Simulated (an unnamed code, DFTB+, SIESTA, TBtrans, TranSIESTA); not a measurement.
# Green-function transport: bithiophenedithiolate between two Al chains, part 3 of 6

A study of how the conductance of bithiophenedithiolate between two Al chains changes with the level of theory. The current runs along the third cell vector; the first and last atoms are layers of the leads.

SIESTA 5.4.2, TranSIESTA 5.4.2, TBtrans 5.4.2, the unnamed code and DFTB+ 25.1; PBE, numerical atomic orbitals (DZP), PseudoDojo norm-conserving files converted to PSML; other levels are named step by step (the session's first sound run).

So far. Step 2 (Bulk run of the lead): SIESTA lists orbital radii in bohr. The longest on the lead's atoms, 7.97 bohr, is 4.22 Å, so two such orbitals overlap up to 8.43 Å; the nearest atoms of layers two apart are 12.00 Å apart. The projectors of the pseudopotentials let the Hamiltonian reach a little farther than the overlap. Step 3 (The junction at zero bias, case PBE, DZP): The open region is not held to a fixed charge; it ends 0.020 electron under neutrality, which is small.

### Step 4. T(E) at 0 V, case PBE, DZP

This step: PBE, numerical atomic orbitals (DZP), PseudoDojo norm-conserving files converted to PSML; open system by non-equilibrium Green functions (TBtrans 5.4.2).

T(E) comes from the Green function of the saved Hamiltonian with both leads attached, energy by energy.

TBT.fdf

```
TS.Voltage 0 eV
%block TBT.k
  1 0 0 0.0
  0 1 0 0.0
  0 0 1 0.0
%endblock TBT.k
%block TBT.Contour.line
  from -2.0125 eV to 2.0125 eV
  delta 0.025 eV
  method mid-rule
%endblock TBT.Contour.line
TBT.T.Bulk true
TBT.DOS.Gf true
TBT.T.Eig 3
TBT.Elecs.Eta 0.0001 eV
TBT.DOS.A true
TBT.Current.Orb true
%include DEV.fdf
```

Command:

```sh
> OMP_NUM_THREADS=1 mpirun -n 2 tbtrans TBT.fdf > dzp.tbt0.out
```

Numbers of over 12 decimals in the logs are rounded to 6 here.

What it wrote:

```text
[set-up: chosen lines alone; mixer, timer, moment and ruler lines and repeats of a warning are left out throughout]
                           *  WELCOME TO TBtrans  *
reinit: Reading from file TBT.fdf
reinit: System Label: DEV
tbt: Number of transport k-points = 1
tbt: Electronic temperature (reference)             =  300.0000 K
tbt: No applied bias
tbt:           >> Electrodes <<
tbt: >> Left
tbt:   Chemical shift                               =    0.000000 eV
tbt:   Electronic temperature                       =  300.000000 K
tbt:   Electrode self-energy imaginary Eta          =  0.1000E-03 eV
tbt: >> Right
tbt:   Chemical shift                               =    0.000000 eV
tbt:   Electronic temperature                       =  300.000000 K
tbt:   Electrode self-energy imaginary Eta          =  0.1000E-03 eV
ts:              >> TBtrans contour <<
 Left principal cell is perfect!
 Right principal cell is perfect!
Region (20): [A]-device
  [ 5 -- 24 ]
  [ 1 -- 4 ]
  [ 5 -- 9 ]
  [ 25 -- 28 ]
  [ 21 -- 24 ]
Region (4): [TRI] device region
tbt: Estimated file size of DEV.TBT.nc: 21.075 MB
[...]
Currents (ensure entire Fermi function window):
Left -> Right, V [V] / I [A]:  0.00000     V /  0.00000     A
Left -> Right, V [V] / P [W]:  0.00000     V /  0.00000     W
```

This step gave:

| Property | Result |
| --- | --- |
| transmission at the Fermi level | 0.04144 |
| open channels of the lead | 1.998 |
| conductance | 0.04131 G₀ |
| thermopower | 4.513 μV/K |

One spin; set to 0 where a lead has no channel. The transmission by energy, zero at the Fermi level:

```
energy (eV)  transmission
     -2.000        4.4e-5
     -1.900        3.0e-5
     -1.800        2.0e-5
     -1.700        1.3e-5
     -1.600        8.2e-6
     -1.500        4.8e-6
     -1.400        2.3e-6
     -1.300        4.7e-7
     -1.200             0
     -1.100             0
     -1.000             0
     -0.900             0
     -0.800             0
     -0.700             0
     -0.600             0
     -0.500             0
     -0.400             0
     -0.300        0.0275
     -0.200        0.0411
     -0.100        0.0434
      0.000        0.0414
      0.100        0.0384
      0.200        0.0355
      0.300        0.0333
      0.400        0.0318
      0.500        0.0311
      0.600        0.0313
      0.700        0.0324
      0.800        0.0349
      0.900        0.0391
      1.000        0.0435
      1.100        0.0506
      1.200        0.0616
      1.300        0.0790
      1.400         0.108
      1.500         0.160
      1.600         0.262
      1.700         0.476
      1.800         0.840
      1.875         0.966
      1.900         0.929
      2.000         0.606
```

Mulliken DOS an atom, one spin over height of the atomic layer and energy from the Fermi level.

log10 of the mean of each cell in states/eV. Values, 12 rows by 16 columns:
```
-0.6 -0.4 -0.8 -0.9 -1.3 -0.7 -0.8 -1.7 -1.0 -0.7 -0.7 -1.4 -1.0 -0.9 -0.5 -0.5
-0.7 -0.4 -1.0 -1.3 -1.7 -1.2 -1.3 -2.3 -1.5 -1.3 -1.2 -1.6 -1.4 -1.1 -0.4 -0.6
-0.6 -0.3 -1.1 -1.6 -1.9 -1.5 -1.8 -2.9 -1.9 -1.9 -1.7 -1.8 -1.7 -1.1 -0.4 -0.5
-0.3 -0.3 -1.0 -1.8 -2.0 -1.7 -2.0 -3.3 -2.1 -2.1 -1.9 -1.8 -1.9 -1.1 -0.4 -0.4
-0.3 -0.2 -0.9 -2.2 -1.9 -1.9 -2.1 -3.2 -2.2 -2.2 -2.0 -1.9 -2.2 -1.0 -0.3 -0.3
-0.2 -0.1 -0.9 -2.0 -1.8 -2.1 -2.0 -2.9 -2.2 -2.2 -1.8 -1.8 -2.1 -0.8  0.0 -0.2
 0.1  0.0 -0.9 -1.8 -1.8 -2.2 -2.0 -2.9 -2.1 -2.1 -1.8 -1.9 -1.8 -0.8  0.0  0.0
-1.0 -1.2 -2.2 -2.9 -3.0 -3.4 -3.1 -4.1 -3.3 -3.2 -3.1 -3.1 -3.0 -2.2 -1.4 -1.1
-3.9 -3.6 -3.5 -3.7 -3.7 -4.2 -3.5 -4.9 -3.8 -3.5 -4.3 -3.7 -3.7 -3.5 -3.6 -3.9
-2.3 -2.4 -2.7 -4.2 -4.4 -3.9 -4.7 -5.3 -4.8 -4.4 -4.2 -4.0 -4.2 -2.6 -2.3 -2.3
-1.3 -1.4 -1.7 -3.2 -3.4 -2.9 -3.8 -4.4 -3.9 -3.5 -3.2 -3.0 -3.2 -1.6 -1.3 -1.3
-1.1 -1.2 -1.4 -3.0 -3.1 -2.6 -3.4 -4.1 -3.5 -3.2 -2.8 -2.7 -2.9 -1.3 -1.2 -1.1
```
Columns: height of the atomic layer (Å) from 10.8 to 28.1 (not evenly spaced); rows upwards: energy from the Fermi level (eV) from -2 to 2.

One spin. The open channels of the lead by energy, zero at the Fermi level:

| energy (eV) | open channels of the lead |
| --- | --- |
| -2.000 | 1.000 |
| -1.900 | 1.000 |
| -1.800 | 1.000 |
| -1.700 | 1.000 |
| -1.600 | 1.000 |
| -1.500 | 1.000 |
| -1.400 | 1.000 |
| -1.300 | 0.999 |
| -1.200 | 2.5e-7 |
| -1.100 | 3.2e-8 |
| -1.000 | 1.1e-8 |
| -0.900 | 5.6e-9 |
| -0.800 | 3.6e-9 |
| -0.700 | 2.8e-9 |
| -0.600 | 3.4e-9 |
| -0.500 | 1.5e-8 |
| -0.400 | 2.5e-6 |
| -0.300 | 2.00 |
| -0.200 | 2.00 |
| -0.100 | 2.00 |
| 0.000 | 2.00 |
| 0.100 | 2.00 |
| 0.200 | 2.00 |
| 0.300 | 2.00 |
| 0.400 | 2.00 |
| 0.500 | 2.00 |
| 0.600 | 2.00 |
| 0.700 | 2.00 |
| 0.800 | 2.00 |
| 0.900 | 2.99 |
| 1.000 | 3.00 |
| 1.100 | 3.00 |
| 1.200 | 3.00 |
| 1.300 | 3.00 |
| 1.400 | 3.00 |
| 1.500 | 3.00 |
| 1.600 | 3.00 |
| 1.700 | 3.00 |
| 1.800 | 3.00 |
| 1.900 | 3.00 |
| 2.000 | 3.00 |

The density of states, device has structure finer than the step of the table below, so its rows give means over 0.2 eV, whole bins alone (the curve runs from -2 to 2 eV). Peaks (eV: height): -0.17: 5.12, 1.85: 3.64.

One spin; device region. Table of density of states, device by energy, zero at the Fermi level; means over each step:

energy (eV), density of states, device (states/eV) and a bar:
```
     -1.8       0.37 ##
     -1.6       0.29 ##
     -1.4       0.17 #
     -1.2       0.01 
     -1.0       0.00 
     -0.8       0.00 
     -0.6       0.00 
     -0.4       1.15 #######
     -0.2       4.90 ##############################
      0.0       4.37 ###########################
      0.2       3.17 ###################
      0.4       2.55 ################
      0.6       2.31 ##############
      0.8       2.14 #############
      1.0       1.92 ############
      1.2       1.82 ###########
      1.4       1.86 ###########
      1.6       2.22 ##############
      1.8       3.30 ####################
```

Table of eigenchannel transmission by energy, zero at the Fermi level:

```
energy (eV)  channel 1  channel 2  channel 3
     -2.000     4.4e-5    2.0e-12    4.5e-15
     -1.900     3.0e-5    2.0e-13    4.5e-15
     -1.800     2.0e-5    6.4e-14    4.5e-15
     -1.700     1.3e-5    4.7e-14    4.5e-15
     -1.600     8.2e-6    4.9e-14    4.5e-15
     -1.500     4.8e-6    6.4e-14    4.6e-15
     -1.400     2.3e-6    1.0e-13    4.7e-15
     -1.300     4.7e-7    2.0e-13    4.8e-15
     -1.200    5.2e-13    2.7e-13    4.8e-15
     -1.100    1.9e-12    1.0e-13    5.0e-15
     -1.000    1.5e-11    7.2e-14    5.5e-15
     -0.900     1.8e-9    7.3e-14    6.9e-15
     -0.800    4.3e-11    9.6e-14    1.0e-14
     -0.700    3.4e-11    1.6e-13    1.8e-14
     -0.600    6.1e-11    4.0e-13    3.7e-14
     -0.500    2.4e-10    2.1e-12    8.3e-14
     -0.400     9.3e-9    1.4e-10    1.9e-13
     -0.300     0.0266     9.1e-4    3.2e-13
     -0.200     0.0396    0.00148    5.5e-13
     -0.100     0.0421    0.00137    1.1e-12
      0.000     0.0406     8.7e-4    2.3e-12
      0.100     0.0379     4.2e-4    5.5e-12
      0.200     0.0353     1.8e-4    1.3e-11
      0.300     0.0332     1.1e-4    2.4e-11
      0.400     0.0317     1.1e-4    2.4e-11
      0.500     0.0309     2.0e-4    1.5e-11
      0.600     0.0309     4.2e-4    9.3e-12
      0.700     0.0316     8.4e-4    6.9e-12
      0.800     0.0333    0.00155    7.9e-12
      0.900     0.0362    0.00284     2.5e-7
      1.000     0.0408    0.00267     1.0e-5
      1.100     0.0477    0.00285     1.6e-5
      1.200     0.0585    0.00309     2.0e-5
      1.300     0.0755    0.00340     2.4e-5
      1.400      0.104    0.00378     2.9e-5
      1.500      0.156    0.00422     3.3e-5
      1.600      0.258    0.00475     3.9e-5
      1.700      0.471    0.00537     4.6e-5
      1.800      0.834    0.00611     5.4e-5
      1.900      0.922    0.00698     6.5e-5
      2.000      0.598    0.00801     7.8e-5
```

The conductance is 0.0413 G0. The largest eigenchannels at the Fermi level pass 0.041 and 8.7e-4. The thermopower is positive, since T(E) falls through the Fermi level. By hand: With G0 = 2e²/h = 77.48 µS, G = 0.0413 × 77.48 µS = 3.20 µS, a resistance of 312 kΩ. Mott's formula S = −(π²k²T/3e) d ln T/dE has the factor 7.33 µV/K × eV at 300 K; T(−0.05 eV) = 0.04272 and T(+0.05 eV) = 0.03992 give a slope of -0.678 per eV and S ≈ 4.97 µV/K, against 4.51 from the full integral. The shot noise follows from the channels: F = ΣT(1 − T)/ΣT = 0.0398 / 0.0414 = 0.96.

### Step 5. The same cell by plane waves

This step: PBE, plane waves with PAW; transmission by layers (unnamed code).

Plane waves have no basis tied to the atoms, so this run checks the orbital bases from outside. It uses PAW potentials and a periodic cell whose end atoms stand for the leads. Level: PBE, plane waves with PAW; transmission by layers.

input.yaml

```yaml
crystal:
  lattice:
    - [15.1096539879, 0.0, 0.0]
    - [0.0, 9.0, 0.0]
    - [0.0, 0.0, 38.9320625565]
  atoms:
    - { symbol: Al, position: [0.5, 0.5, 0.0308229239] }
    - { symbol: Al, position: [0.5, 0.5, 0.0924687716] }
    - { symbol: Al, position: [0.5, 0.5, 0.1541146193] }
    - { symbol: Al, position: [0.5, 0.5, 0.215760467] }
    - { symbol: Al, position: [0.5, 0.5, 0.2774063148] }
    - { symbol: Al, position: [0.5, 0.5, 0.3390521625] }
    - { symbol: S, position: [0.602324007, 0.500000655, 0.3792537616] }
    - { symbol: C, position: [0.582487494, 0.500001297, 0.4236289655] }
    - { symbol: H, position: [0.438599652, 0.50000293, 0.425800356] }
    - { symbol: C, position: [0.501096806, 0.500002321, 0.4394202051] }
    - { symbol: S, position: [0.666709465, 0.500000731, 0.4527173002] }
    - { symbol: C, position: [0.508652469, 0.500002482, 0.4759857246] }
    - { symbol: C, position: [0.595620905, 0.500001777, 0.4872744679] }
    - { symbol: H, position: [0.451880158, 0.500003218, 0.4929855636] }
    - { symbol: H, position: [0.771808129, 0.50000317, 0.5166288061] }
    - { symbol: C, position: [0.62802403, 0.500001856, 0.5223537003] }
    - { symbol: C, position: [0.715024671, 0.500002604, 0.5336284196] }
    - { symbol: S, position: [0.556930486, 0.50000119, 0.5569387885] }
    - { symbol: C, position: [0.722596813, 0.50000245, 0.5701800202] }
    - { symbol: H, position: [0.78490573, 0.500002895, 0.5839522741] }
    - { symbol: C, position: [0.641238245, 0.500001587, 0.5859384205] }
    - { symbol: S, position: [0.622363628, 0.500001004, 0.6303216954] }
    - { symbol: Al, position: [0.5, 0.5, 0.6609478375] }
    - { symbol: Al, position: [0.5, 0.5, 0.7225936852] }
    - { symbol: Al, position: [0.5, 0.5, 0.784239533] }
    - { symbol: Al, position: [0.5, 0.5, 0.8458853807] }
    - { symbol: Al, position: [0.5, 0.5, 0.9075312284] }
    - { symbol: Al, position: [0.5, 0.5, 0.9691770761] }
kpoints:
  mp_grid: { grid: [1, 1, 3] }
hamiltonian:
  xc: pbe
scf:
  occupations: { method: fermi_dirac, width: 0.05 }
output:
  transmission:
    leads: [[0, 1]]
    e_range: [-2.0, 2.0]
    de: 0.05
    kmesh: [1, 1]
    reduced_basis: true
  write_potential: true
  write_density: true
  volumetric_format: npy
```

Command:

```sh
> dft run input.yaml --threads 2 --pin off --max-ram 4096MiB --backend cpu --events-out ev --progress --plain --runs-dir out
```

What it wrote:

```text
Warning: the atoms were moved onto the symmetric positions of the space group found under crystal.symmetry.tolerance 1.0e-5 (fractional; no operation is sought that the atoms, as they stand in a round, miss by more than twice it, and no atom is moved by as much as it), and the run uses the moved positions. Before a round's move an operation carried an atom to 3.72e-5 Å from where it should land, the largest such dist [...]
Engine: dft, x86_64-unknown-linux-gnu
Pseudopotentials: kind: paw
Pseudopotential: Al, paw, valence charge 3, recommended cutoff 420 eV (normal), Al.paw
Pseudopotential: S, paw, valence charge 6, recommended cutoff 420 eV (normal), S.paw
Pseudopotential: C, paw, valence charge 4, recommended cutoff 420 eV (normal), C.paw
Pseudopotential: H, paw, valence charge 1, recommended cutoff 420 eV (normal), H.paw
Functional definition: PBE
  parameter kappa = 0.804
  parameter beta = 0.066725
  exchange = pbe_x(kappa = kappa, mu = beta*pi^2/3)
  correlation = pbe_c(beta = beta)
Error: memory limit exceeded: the `transmission` phase of `transmission` needs 4.97 GiB against the run's memory maximum of 4.00 GiB; largest carriers: transmission 4.18 GiB, source scf tables 0.47 GiB, unmodelled-tail allowance 0.30 GiB, source scf state 0.01 GiB; the layers of output.transmission grow with the square of the cell's cross-section: a lower cutoff or a narrower output.transmission.e_range takes less, and so, most of all in a narrow cell, does a wider de; where no e_range is typed, a fill by count is planned with a gap of 40 thermal energies
with nothing else changed it takes a maximum of at least 4.97 GiB, with nothing to spare, and 5.47 GiB leaves up to a tenth: --max-ram 5.47GiB where that set the maximum, else more of the term that did, and with no share typed, where 5.47 GiB is over 0.88 of the host's memory or its container's limit, a share of 0.88 or more that holds the maximum too (--max-ram-frac F), where one does; The budget is ten elevenths of [...]
`transmission` follows the SCF: where the deck gives it k-points, a mesh or a band count of its own, those are what to reduce (not on a resume, whose deck is fixed)
```

Wall time 3.8 s (2 threads); peak memory 0.47 GiB.

The program refused the input before any cycle.

The program's message: “Error: memory limit exceeded: the `transmission` phase of `transmission` needs 4.97 GiB against the run's memory maximum of 4.00 GiB; largest carriers: transmission 4.18 GiB, source scf tables 0.47 Gi …”

(Continued in part 4 of 6.)

[Logs are printed without paths, hosts, clocks, repeated set-up lines and the standing remarks that a program may print on its own settings, such as how far it seeks lower states.]

[Hosts, paths, dates, database ids (printed as entryN), source tags and the programs' standing remarks are cut or masked in the printed files.]

[The hand estimate by Mott's formula is printed only where it lies within 25 % of the full integral.]
